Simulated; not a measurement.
# Self-trapping of an added hole in MgO (Fm-3m)

Aim: find out whether an added hole stays on one O atom in MgO (Fm-3m) by distorting the lattice there, how its energy compares with the band edge, and how the answer depends on the level of theory. The model is a cell of 128 host atoms.

Calculated with an electronic-structure code; plane-wave PAW DFT, PBE0 form with 0.309 exact exchange; relaxation of all atoms of a supercell at fixed charge in a uniform background; PAW set soft_1.

In doubt: the hybrid run may have settled on a false gap or state, so the values of those runs are not to be relied on.

### 1. The structure

The cell holds 128 atoms: 64 Mg and 64 O. Its edges and angles: a = 11.921 Å, b = 11.921 Å, c = 11.921 Å, α = 60.0°, β = 60.0°, γ = 60.0°. It derives from MgO (space group Fm-3m). Nearest the centre at fractional (0.375, 0.625, 0.375): O52 at 0.00 Å, Mg61 at 2.36 Å, Mg59 at 2.36 Å, Mg53 at 2.36 Å, Mg91 at 2.36 Å, Mg83 at 2.36 Å, Mg85 at 2.36 Å, O22 at 2.98 Å. The cell carries charge +1.

The host's dielectric constants go in as inputs: 3.24 for the electrons alone, 10.37 with the ions, computed on the host (DFPT, PBEsol).

The cell's shortest repeat is 11.9 Å.

The centre named in tables marks the trial (one O atom), and distances without another origin count from it. The distances above are those of the displaced start.

### 2. Relaxation with the hole, PBE0 (α = 0.309)

A share of exact exchange removes much of the self-interaction that would spread the carrier over the cell. Its share α is set to 1/ε∞ of the host. A carrier doesn't trap itself from the perfect lattice, where equivalent sites compete, so the atoms around the trial site start displaced and the spin starts there. The total moment is locked to that of one carrier.

Contents of qp1_M1_trap.hrelax/input.yaml:

```yaml
crystal:
  lattice:
    - [0.0, 8.42973138, 8.42973138]
    - [8.42973138, 0.0, 8.42973138]
    - [8.42973138, 8.42973138, 0.0]
  atoms:
    - { symbol: Mg, position: [0.0, 0.0, 0.0] }
    - { symbol: O, position: [0.125, 0.125, 0.125] }
[... 2 atom lines left out ...]
    - { symbol: Mg, position: [0.0, 0.0, 0.5] }
[... 8 atom lines left out ...]
    - { symbol: O, position: [0.125, 0.375, 0.625] }
[... 5 atom lines left out ...]
    - { symbol: O, position: [0.125, 0.625, 0.375] }
[... 1 atom line left out ...]
    - { symbol: O, position: [0.125, 0.625, 0.625] }
[... 3 atom lines left out ...]
    - { symbol: O, position: [0.125, 0.875, 0.125] }
[... 1 atom line left out ...]
    - { symbol: O, position: [0.125, 0.875, 0.375] }
    - { symbol: Mg, position: [0.0, 0.75, 0.5] }
    - { symbol: O, position: [0.125, 0.875, 0.625] }
[... 2 atom lines left out ...]
    - { symbol: Mg, position: [0.25, 0.0, 0.0] }
[... 1 atom line left out ...]
    - { symbol: Mg, position: [0.25, 0.0, 0.25] }
[... 8 atom lines left out ...]
    - { symbol: O, position: [0.375, 0.375, 0.375] }
    - { symbol: Mg, position: [0.25, 0.25, 0.5] }
    - { symbol: O, position: [0.375, 0.375, 0.625] }
[... 3 atom lines left out ...]
    - { symbol: O, position: [0.375, 0.625, 0.125] }
    - { symbol: Mg, position: [0.25, 0.5, 0.25] }
    - { symbol: O, position: [0.375, 0.625, 0.375], spin: 1.0 }
    - { symbol: Mg, position: [0.235172, 0.485172, 0.514828] }
    - { symbol: O, position: [0.375, 0.625, 0.625] }
    - { symbol: Mg, position: [0.25, 0.5, 0.75] }
[... 2 atom lines left out ...]
    - { symbol: O, position: [0.375, 0.875, 0.125] }
    - { symbol: Mg, position: [0.235172, 0.764828, 0.235172] }
    - { symbol: O, position: [0.375, 0.875, 0.375] }
    - { symbol: Mg, position: [0.235172, 0.764828, 0.514828] }
[... 3 atom lines left out ...]
    - { symbol: Mg, position: [0.5, 0.0, 0.0] }
[... 1 atom line left out ...]
    - { symbol: Mg, position: [0.5, 0.0, 0.25] }
[... 6 atom lines left out ...]
    - { symbol: O, position: [0.625, 0.375, 0.125] }
    - { symbol: Mg, position: [0.5, 0.25, 0.25] }
    - { symbol: O, position: [0.625, 0.375, 0.375] }
    - { symbol: Mg, position: [0.5, 0.25, 0.5] }
    - { symbol: O, position: [0.625, 0.375, 0.625] }
    - { symbol: Mg, position: [0.5, 0.25, 0.75] }
[... 2 atom lines left out ...]
    - { symbol: O, position: [0.625, 0.625, 0.125] }
    - { symbol: Mg, position: [0.514828, 0.485172, 0.235172] }
    - { symbol: O, position: [0.625, 0.625, 0.375] }
    - { symbol: Mg, position: [0.514828, 0.485172, 0.514828] }
[... 3 atom lines left out ...]
    - { symbol: Mg, position: [0.5, 0.75, 0.0] }
    - { symbol: O, position: [0.625, 0.875, 0.125] }
    - { symbol: Mg, position: [0.514828, 0.764828, 0.235172] }
[... 1 atom line left out ...]
    - { symbol: Mg, position: [0.5, 0.75, 0.5] }
[... 13 atom lines left out ...]
    - { symbol: Mg, position: [0.75, 0.25, 0.25] }
[... 1 atom line left out ...]
    - { symbol: Mg, position: [0.75, 0.25, 0.5] }
[... 3 atom lines left out ...]
    - { symbol: Mg, position: [0.75, 0.5, 0.0] }
[... 1 atom line left out ...]
    - { symbol: Mg, position: [0.75, 0.5, 0.25] }
[... 5 atom lines left out ...]
    - { symbol: Mg, position: [0.75, 0.75, 0.0] }
[... 1 atom line left out ...]
    - { symbol: Mg, position: [0.75, 0.75, 0.25] }
[... 4 atom lines left out ...]
    - { symbol: O, position: [0.875, 0.875, 0.875] }
  host:
    repeats: [4, 4, 4]
    atoms:
      - { symbol: Mg, position: [0.0, 0.0, 0.0] }
      - { symbol: O, position: [0.5, 0.5, 0.5] }
total_charge: 1
basis:
  ecutwfc: 420
  xc_grid: 2
hamiltonian:
  xc: { preset: pbe0, exx: 0.309 }
  pseudopotentials: { kind: paw, paw: { folder: soft_1 } }
kpoints:
  mp_grid: { grid: [1, 1, 1] }
magnetization:
  spin_polarized: true
  initial_magnetization: 1
  spin_locking: { lock_magnetization: hard }
scf:
  occupations: { method: fixed }
  max_iter: 60
output:
  forces: true
  charged_corrections:
    epsilon: 3.24
    static_epsilon: 10.37
    defect_position: [0.375, 0.625, 0.375]
relax:
  f_tol: 0.03
  max_steps: 45
  random_displacement: { amplitude: 0.02, seed: 3829 }
checkpoint:
  write: "../qp1_M1_trap.hrelax.run"
  compress: false
  write_wavefunctions: true
  write_every: 100000
```

On the command line:

```bash
$ dft run input.yaml --threads 10 --pin off --max-ram 65945MiB --backend cuda --events-out ev --progress --plain --runs-dir out
```

Numbers of over 12 decimals in the logs are rounded to 6 here.

What it wrote:

```text
[... repeated set-up lines and file paths are left out, and long positions are rounded to six places ...]
Engine: dft, x86_64-unknown-linux-gnu
Pseudopotentials: kind: paw
Pseudopotential: Mg, paw, valence charge 10, recommended cutoff 420 eV (normal), soft_1/Mg.paw
Pseudopotential: O, paw, valence charge 6, recommended cutoff 420 eV (normal), soft_1/O.paw
Functional definition: unnamed
  parameter a_1 = 0.309
  exchange = (1 - a_1)*pbe_x + a_1*exact_x
  correlation = pbe_c
davidson cushion auto → on  (no smearing: the cushion is to keep the highest requested band from converging to the state above it; pin scf.eigensolver.cushion to override)
device memory: the entry about to start is reckoned to put 7.2 GiB on a device that reports 78.6 GiB free
GPU FFT provider: cuFFT
GPU libraries: cuBLAS 13.8.2, cuFFT 12.4.0, cuSOLVER 12.3.4
Crystal: 128 atoms, lattice volume = 1198.040 Å³
Basis set: ecut = 420 eV, 23409 PW (Γ), exchange–correlation on 160×160×160 points (8 copies of the dense FFT grid, shifted against one another)
Bands: 640, of which v1, the nominal top of the filled ones, is band 512 counted from 1 (511 counted from 0)
Symmetry: 1 space group operations
k-points: 1
Non-local potential: Mg, projectors of the file, l = 0: 3, l = 1: 2, l = 2: 1
Non-local potential: O, projectors of the file, l = 0: 2, l = 1: 2, l = 2: 1
PAW form: soft (Blöchl's): semilocal exchange-correlation on the pseudo side does not see the compensation charge
PAW frozen core: Mg, regenerated for the run's functional, and the local potential with it (the file was generated under x = pbe(κ = 0.804, μ = 0.219515), c = pbe(β = 0.066725))
PAW frozen core: O, regenerated for the run's functional, and the local potential with it (the file was generated under x = pbe(κ = 0.804, μ = 0.219515), c = pbe(β = 0.066725))
PAW one-centre angular grid: Mg, 110 points (default); XC on 64 Gauss nodes
PAW one-centre angular grid: O, 110 points (default); XC on 64 Gauss nodes
Initial density: superposition of atomic densities (chi_scale 0.1, normalization cell, long waves kept (reshape's long-wave potential 0.15 eV rms))
Starting moments: Σ|m| = 1 μB on 1 of 128 sites
Initial wavefunctions: pseudopotential atomic-orbital guess
GPU buffer pool allocated for 512000 grid points (all kernels)
GPU transforms: local potential and band sums: pruned to the plane-wave sphere, on 80×80×80
Functional: x = pbe(κ = 0.804, μ = 0.219515), c = pbe(β = 0.066725), warm-up for x = 0.691 pbe(κ = 0.804, μ = 0.219515) + 0.309 exact, c = pbe(β = 0.066725)
iter 1 solved again at ethr=4.02e-3 eV; its pass at ethr=1.00e-1 eV (dr2=4.12e1 eV) is discarded
SCF iter   1: F=—  HF=-159629.315658 eV  |F-HF|=—  |Δ(HF+E_count)|=         —  Δρ=3.82e-2 (↑3.75e-2 ↓3.82e-2)  dr2=4.08e1  dr2_m=2.65e-1  M=1.000 μB ∫|m|=1.107 μB  β_m=0.30  ethr=4.02e-3  ⟨swp⟩=6.5  Hψ=7400  notcnv=0
preconditioner: auto → none  [insulator: Δε(μ)=0.010 eV  Ē_g=15.650 eV  n_scr=338 (ndim 8)  ℏωp=24.3 eV  f_vac=0.000]
SCF iter   2: F=—  HF=-159626.155978 eV  |F-HF|=—  |Δ(HF+E_count)|=    3.16e0  Δρ=2.79e-2 (↑2.34e-2 ↓2.79e-2)  dr2=1.87e1  dr2_m=5.55e-1  M=1.000 μB ∫|m|=1.149 μB  β_m=0.41  ethr=3.99e-3  ⟨swp⟩=3.0  Hψ=2882  notcnv=0
SCF iter   3: F=—  HF=-159628.869069 eV  |F-HF|=—  |Δ(HF+E_count)|=    2.71e0  Δρ=1.87e-2 (↑1.56e-2 ↓1.87e-2)  dr2=1.27e1  dr2_m=1.87e-1  M=1.000 μB ∫|m|=1.117 μB  β_m=0.42  ethr=1.83e-3  ⟨swp⟩=4.0  Hψ=2888  notcnv=0
iter 4 solved again at ethr=9.95e-5 eV; its pass at ethr=1.24e-3 eV (dr2=1.02e0 eV) is discarded
SCF iter   4: F=—  HF=-159629.261124 eV  |F-HF|=—  |Δ(HF+E_count)|=   3.92e-1  Δρ=7.48e-3 (↑2.98e-3 ↓7.48e-3)  dr2=1.02e0  dr2_m=1.21e-1  M=1.000 μB ∫|m|=1.123 μB  β_m=0.56  ethr=9.95e-5  ⟨swp⟩=2.5  Hψ=5702  notcnv=0
SCF iter   5: F=—  HF=-159629.368407 eV  |F-HF|=—  |Δ(HF+E_count)|=   1.07e-1  Δρ=1.04e-2 (↑2.09e-3 ↓1.04e-2)  dr2=1.09e0  dr2_m=2.61e-1  M=1.000 μB ∫|m|=1.122 μB  β_m=0.45  ethr=9.92e-5  ⟨swp⟩=4.0  Hψ=3109  notcnv=0
SCF iter   6: F=—  HF=-159629.404104 eV  |F-HF|=—  |Δ(HF+E_count)|=   3.57e-2  Δρ=3.54e-3 (↑1.37e-3 ↓3.54e-3)  dr2=3.59e-1  dr2_m=2.51e-2  M=1.000 μB ∫|m|=1.111 μB  β_m=0.35  ethr=9.92e-5  ⟨swp⟩=3.0  Hψ=2867  notcnv=0
SCF iter   7: F=—  HF=-159629.364104 eV  |F-HF|=—  |Δ(HF+E_count)|=   4.00e-2  Δρ=2.41e-3 (↑4.79e-4 ↓2.41e-3)  dr2=5.66e-2  dr2_m=1.64e-2  M=1.000 μB ∫|m|=1.110 μB  β_m=0.39  ethr=3.51e-5  ⟨swp⟩=3.0  Hψ=2829  notcnv=0
SCF iter   8: F=—  HF=-159629.362818 eV  |F-HF|=—  |Δ(HF+E_count)|=   1.29e-3  Δρ=2.40e-3 (↑2.93e-4 ↓2.40e-3)  dr2=3.90e-2  dr2_m=1.71e-2  M=1.000 μB ∫|m|=1.112 μB  β_m=0.38  ethr=5.54e-6  ⟨swp⟩=3.0  Hψ=3025  notcnv=0
SCF iter   9: F=—  HF=-159629.363315 eV  |F-HF|=—  |Δ(HF+E_count)|=   4.97e-4  Δρ=2.00e-3 (↑1.61e-4 ↓2.00e-3)  dr2=2.63e-2  dr2_m=1.22e-2  M=1.000 μB ∫|m|=1.111 μB  β_m=0.59  ethr=3.81e-6  ⟨swp⟩=3.0  Hψ=2818  notcnv=0
SCF iter  10: F=—  HF=-159629.366221 eV  |F-HF|=—  |Δ(HF+E_count)|=   2.91e-3  Δρ=1.03e-3 (↑2.34e-4 ↓1.03e-3)  dr2=1.14e-2  dr2_m=2.98e-3  M=1.000 μB ∫|m|=1.110 μB  β_m=0.48  ethr=2.57e-6  ⟨swp⟩=3.0  Hψ=2973  notcnv=0
SCF iter  11: F=—  HF=-159629.365141 eV  |F-HF|=—  |Δ(HF+E_count)|=   1.08e-3  Δρ=9.91e-4 (↑1.24e-4 ↓9.91e-4)  dr2=6.25e-3  dr2_m=2.98e-3  M=1.000 μB ∫|m|=1.110 μB  β_m=0.41  ethr=1.11e-6  ⟨swp⟩=3.0  Hψ=2980  notcnv=0
SCF iter  12: F=—  HF=-159629.365484 eV  |F-HF|=—  |Δ(HF+E_count)|=   3.43e-4  Δρ=6.95e-4 (↑7.52e-5 ↓6.95e-4)  dr2=2.91e-3  dr2_m=1.53e-3  M=1.000 μB ∫|m|=1.111 μB  β_m=0.13  ethr=6.11e-7  ⟨swp⟩=3.0  Hψ=2889  notcnv=0
SCF iter  13: F=—  HF=-159629.365756 eV  |F-HF|=—  |Δ(HF+E_count)|=   2.72e-4  Δρ=4.27e-4 (↑8.05e-5 ↓4.27e-4)  dr2=5.65e-4  dr2_m=6.47e-4  M=1.000 μB ∫|m|=1.111 μB  β_m=0.67  ethr=2.84e-7  ⟨swp⟩=3.0  Hψ=3041  notcnv=0
SCF iter  14: F=—  HF=-159629.366623 eV  |F-HF|=—  |Δ(HF+E_count)|=   8.67e-4  Δρ=7.11e-4 (↑1.28e-4 ↓7.11e-4)  dr2=3.99e-3  dr2_m=1.41e-3  M=1.000 μB ∫|m|=1.112 μB  β_m=0.73  ethr=5.52e-8  ⟨swp⟩=4.0  Hψ=3552  notcnv=0  recentre
SCF iter  15: F=—  HF=-159629.366909 eV  |F-HF|=—  |Δ(HF+E_count)|=   2.86e-4  Δρ=8.02e-4 (↑8.84e-5 ↓8.02e-4)  dr2=3.94e-3  dr2_m=1.82e-3  M=1.000 μB ∫|m|=1.112 μB  β_m=0.66  ethr=5.52e-8  ⟨swp⟩=4.0  Hψ=3591  notcnv=0
SCF iter  16: F=—  HF=-159629.367471 eV  |F-HF|=—  |Δ(HF+E_count)|=   5.62e-4  Δρ=7.86e-4 (↑7.61e-5 ↓7.86e-4)  dr2=3.32e-3  dr2_m=1.77e-3  M=1.000 μB ∫|m|=1.111 μB  β_m=0.67  ethr=5.52e-8  ⟨swp⟩=4.0  Hψ=3564  notcnv=0
SCF iter  17: F=—  HF=-159629.366598 eV  |F-HF|=—  |Δ(HF+E_count)|=   8.73e-4  Δρ=6.40e-4 (↑7.29e-5 ↓6.40e-4)  dr2=2.27e-3  dr2_m=1.21e-3  M=1.000 μB ∫|m|=1.111 μB  β_m=0.43  ethr=5.52e-8  ⟨swp⟩=4.0  Hψ=3501  notcnv=0
[...]
[... the SCF cycles and remarks between the steps are left out from here to the last step ...]
relax step   2: F+E_penalty+E_count = -159667.55415374 eV  Δ(F+E_penalty+E_count) = -1.023e0 eV  max|allowed force component| = 1.413e0 eV/Å  Δτ_max = 0.0865 Å  (10 SCF iters, dr2 threshold 1.00e-4 eV, accepted)
relax step   3: F+E_penalty+E_count = -159667.99906112 eV  Δ(F+E_penalty+E_count) = -4.449e-1 eV  max|allowed force component| = 2.488e-1 eV/Å  Δτ_max = 0.1641 Å  (18 SCF iters, dr2 threshold 1.00e-4 eV, accepted)
relax step   4: F+E_penalty+E_count = -159668.08099847 eV  Δ(F+E_penalty+E_count) = -8.194e-2 eV  max|allowed force component| = 1.288e-1 eV/Å  Δτ_max = 0.0404 Å  (13 SCF iters, dr2 threshold 3.87e-6 eV, accepted)
relax step   5: F+E_penalty+E_count = -159668.08908287 eV  Δ(F+E_penalty+E_count) = -8.084e-3 eV  max|allowed force component| = 2.917e-2 eV/Å  Δτ_max = 0.0106 Å  (11 SCF iters, dr2 threshold 1.04e-6 eV, accepted)
iter 1 solved again at ethr=1.00e-12 eV; its pass at ethr=1.00e-1 eV (dr2=8.06e-9 eV) is discarded
SCF iter   1: F=—  HF=-159668.089083 eV  |F-HF|=—  |Δ(HF+E_count)|=         —  Δρ=1.16e-6 (↑7.36e-7 ↓1.16e-6)  dr2=2.00e-8  dr2_m=5.93e-9  M=1.000 μB ∫|m|=1.321 μB  β_m=0.30  ethr=1.22e-11 (applied; sched 1.00e-12)  ⟨swp⟩=9.0  Hψ=7476  notcnv=0  reapply=2
SCF iter   2: F=-159668.089083 eV  HF=-159668.089083 eV  |F-HF|=3.23e-9  |Δ(HF+E_count)|=   1.33e-8  Δρ=1.07e-6 (↑6.01e-7 ↓1.07e-6)  dr2=1.28e-8  dr2_m=5.33e-9  M=1.000 μB ∫|m|=1.321 μB  ethr=2.30e-11 (applied; sched 1.00e-12)  ⟨swp⟩=6.5  Hψ=2897  notcnv=0
SCF 22 converged in 2 iterations: F = -159668.089083 eV  dr2 = 1.28e-8
  Residual-converged pass: ⟨swp⟩=2.0  Hψ=1575  notcnv=0  max |occ|·‖R‖ = 6.5e-6 eV (tolerance 6.7e-6 eV)  dr2=1.28e-8  dr2_m=5.33e-9  dr2_onsite=2.50e-9  max |Δocc| = 0.0e0
hybrid outer 1: dexx = +3.214e-8 eV, tail = 4.22e-8 eV
SCF iter   1: F=—  HF=-159668.089083 eV  |F-HF|=—  |Δ(HF+E_count)|=         —  Δρ=1.37e-6 (↑6.44e-7 ↓1.37e-6)  dr2=1.66e-8  dr2_m=8.14e-9  M=1.000 μB ∫|m|=1.321 μB  β_m=0.30  ethr=8.70e-11  ⟨swp⟩=6.5  Hψ=3621  notcnv=0  reapply=1
SCF iter   2: F=-159668.089083 eV  HF=-159668.089083 eV  |F-HF|=1.54e-9  |Δ(HF+E_count)|=   9.58e-9  Δρ=1.18e-6 (↑5.67e-7 ↓1.18e-6)  dr2=1.07e-8  dr2_m=6.23e-9  M=1.000 μB ∫|m|=1.321 μB  ethr=2.28e-11 (applied; sched 1.00e-12)  ⟨swp⟩=6.5  Hψ=2869  notcnv=0
SCF 23 converged in 2 iterations: F = -159668.089083 eV  dr2 = 1.07e-8
  Residual-converged pass: ⟨swp⟩=1.5  Hψ=1545  notcnv=0  max |occ|·‖R‖ = 6.0e-6 eV (tolerance 6.3e-6 eV)  dr2=1.07e-8  dr2_m=6.23e-9  dr2_onsite=2.15e-9  max |Δocc| = 0.0e0
hybrid outer 2: dexx = +2.346e-8 eV, tail = 3.81e-8 eV, first dr2_mag = 8.14e-9 eV (risen), Δε = 1.99e-5 eV (about 2.71e-5 eV left of the loop's levels), ΔF = 4.99e-5 eV/Å (tail 1.60e-3)
the filled states extend beyond the cell (their overlap across the Brillouin zone is 0.004, against 0 in a metal and nearly 1 for localised states). With one k-point a hybrid's gap, moments and forces can then be wrong. [...]
this state was not tested for a lower state beside it, because the functional holds exact exchange (a hybrid, or Hartree-Fock), whose exchange loop this test does not read (fock_operator); [...]
relax step   6: F+E_penalty+E_count = -159668.08908300 eV  Δ(F+E_penalty+E_count) = -1.235e-7 eV  max|allowed force component| = 2.931e-2 eV/Å  Δτ_max = 0.0000 Å  (4 SCF iters, accepted)
hybrid SCF converged: 2 outer / 4 inner (+0 warm-up), last move |dexx| = 2.35e-8 eV, tail = 3.81e-8 eV
Magnetization: 1.0000 μB (512.0000 up, 511.0000 down)
Absolute magnetization: 1.3203 μB (∫|ρ↑−ρ↓|, with the PAW one-centre terms)
Spin contamination: 0.0012 ħ² per cell (⟨S²⟩ above its minimum at these occupations)
Per-site moments (μB) at R_I (Å): [(-0.000383791, 0.868850), (0.016099, 0.868958), (-0.000404104, 0.868782), [... 125 left out ...]
Free energy (F): -159668.089083 eV
Harris-Foulkes:  -159668.089083 eV  (|F-HF|=1.54e-9)
Internal energy: -159668.089083 eV  (E = F + TS)
E sigma→0 (E₀):  -159668.089083 eV
Fermi energy:    5.969487 (↑ 5.953961, ↓ 5.969487) eV
--- Per-component energies (eV) ---
  E_band       = -23098.342974
  E_kinetic    = 15649.315834
  E_local      = -108458.323696  (includes V_loc(G=0)·N_el)
  E_nonlocal   = 15650.920272
  E_hartree    = 36066.540040
  E_xc         = -4626.991199
  E_vxc        = -5925.185075  (∫ρ·V_xc dr)
  E_exx        = -6183.287861  (= α·E_x^exact, valence–valence)
  E_paw        = -25297.050045  (= ΣΔE_a)
  E_vpaw       = 218.379811  (= ΣTr[D̂ρ^β])
  E_aug_tail   = 0.045770  (compensation charges beyond the density's cutoff)
  E_ewald      = -82464.535201
  E_core_change = -4.722996  (= ΣΔE_core)
  E_smearing   = -0.000000  (= −TS)
  E_closure    = 0.000000  (closes the sum)
  E_deformation_potential = 18.242108  (in the stress; not in F)
  Σ components = -159668.089083   (vs F -159668.089083, Δ=5.82e-11)
--- Forces (eV/Å), atoms counted from 1 ---
  atom   1  Mg    -0.00403291     0.00739665    -0.00208902
  atom   2  O      0.00988068     0.00578533     0.00832378
  [... 49 atoms left out ...]
  atom  52  O      0.01353939     0.01086736     0.01093470
  atom  53  Mg    -0.01808187    -0.02226442    -0.00622883
  [... 4 atoms left out ...]
  atom  58  O      0.00934422     0.00869458     0.01531342
  atom  59  Mg    -0.01734515    -0.00673198    -0.01834914
  atom  60  O     -0.00359434    -0.00908083    -0.00617996
  atom  61  Mg    -0.00900844    -0.00134698    -0.00090285
  [... 21 atoms left out ...]
  atom  83  Mg    -0.00472582    -0.01644991    -0.01463458
  atom  84  O     -0.00875249    -0.00444054    -0.00698028
  atom  85  Mg    -0.00000027    -0.01037903     0.00267365
  [... 5 atoms left out ...]
  atom  91  Mg     0.00124351     0.00089423    -0.00750095
  [... 37 atoms left out ...]
  max |Σ_I F_I| component: 1.30e-5 eV/Å
--- Charged-cell corrections in eV (Makov–Payne, q = +1.000 e, ε = 10.370) ---
  F (periodic)     = -159668.089083  (uncorrected; the corrections below are reported, never added to it)
  E_corr1          = +0.188810  (monopole, q²α_M/2εL)
  F Makov-Payne    = -159667.900273  (F + E_corr1; no measured alignment; for a localised charge, not one spread in a band: unchecked)
  no potential alignment in this run, which stands beside a crystal: run the host's input off dft write-host-input, and read the two finished runs by dft place-levels (neither reads a slab, a wire or a sheet, whose cell leaves a vacuum)
--- Band table (eV) ---
  k-point 0 ↑: bands = ["-71.6667", "-71.6640", "-71.6638", "-71.6635", [... 573 left out ...] "20.3605", "20.3606", "21.0691", "21.0691"]
  k-point 0 ↓: bands = ["-71.6672", "-71.6645", "-71.6644", "-71.6641", [... 573 left out ...] "20.3536", "20.3536", "21.0759", "21.0762"]
  guard bands above this table: 59 of the run's 640 bands. The solve was not asked for them (output.publish_guard_bands: true or output.eigenvalues: true publishes all)
--- Relaxed structure (6 steps of the walk, 6 accepted, 0 SCFs on fresh bases) ---
  F+E_penalty+E_count = -159668.08908300 eV   max|allowed force component| = 2.931e-2 eV/Å
  atoms:
    - { symbol: Mg, position: [6.917109176838446e-5, -6.60804935052667e-5, -0.000159] }
    - { symbol: O, position: [0.125127, 0.124837, 0.124860] }
    [... 49 atoms left out ...]
    - { symbol: O, position: [0.375072, 0.624757, 0.374836] }
    - { symbol: Mg, position: [0.250057, 0.499746, 0.500082] }
    [... 4 atoms left out ...]
    - { symbol: O, position: [0.375056, 0.874814, 0.124834] }
    - { symbol: Mg, position: [0.250058, 0.749950, 0.249840] }
    - { symbol: O, position: [0.375094, 0.874790, 0.374845] }
    - { symbol: Mg, position: [0.249999, 0.749842, 0.499912] }
    [... 21 atoms left out ...]
    - { symbol: Mg, position: [0.500223, 0.499758, 0.249860] }
    - { symbol: O, position: [0.625077, 0.624809, 0.374861] }
    - { symbol: Mg, position: [0.500117, 0.499674, 0.499953] }
    [... 5 atoms left out ...]
    - { symbol: Mg, position: [0.500127, 0.749854, 0.249744] }
    [... 37 atoms left out ...]
```

Run time: 1.8 min. Hardware: 1 × NVIDIA H100 80GB HBM3 with 10 threads of AMD EPYC 7R13 (Zen 3), shared host; peak memory 2.7 GiB; 4.3 min of CPU time.

[end of part 1 of 2]

[Logs are printed without paths, hosts, clocks, repeated set-up lines and the standing remarks that a program may print on its own settings, such as how far it seeks lower states.]

[Hosts, paths, dates, database ids (printed as entryN), source tags and the programs' standing remarks are cut or masked in the printed files.]

[For some hosts the program warned that the k-mesh of the response run may be too coarse for force constants and the static dielectric constant; such warnings are not shown here.]
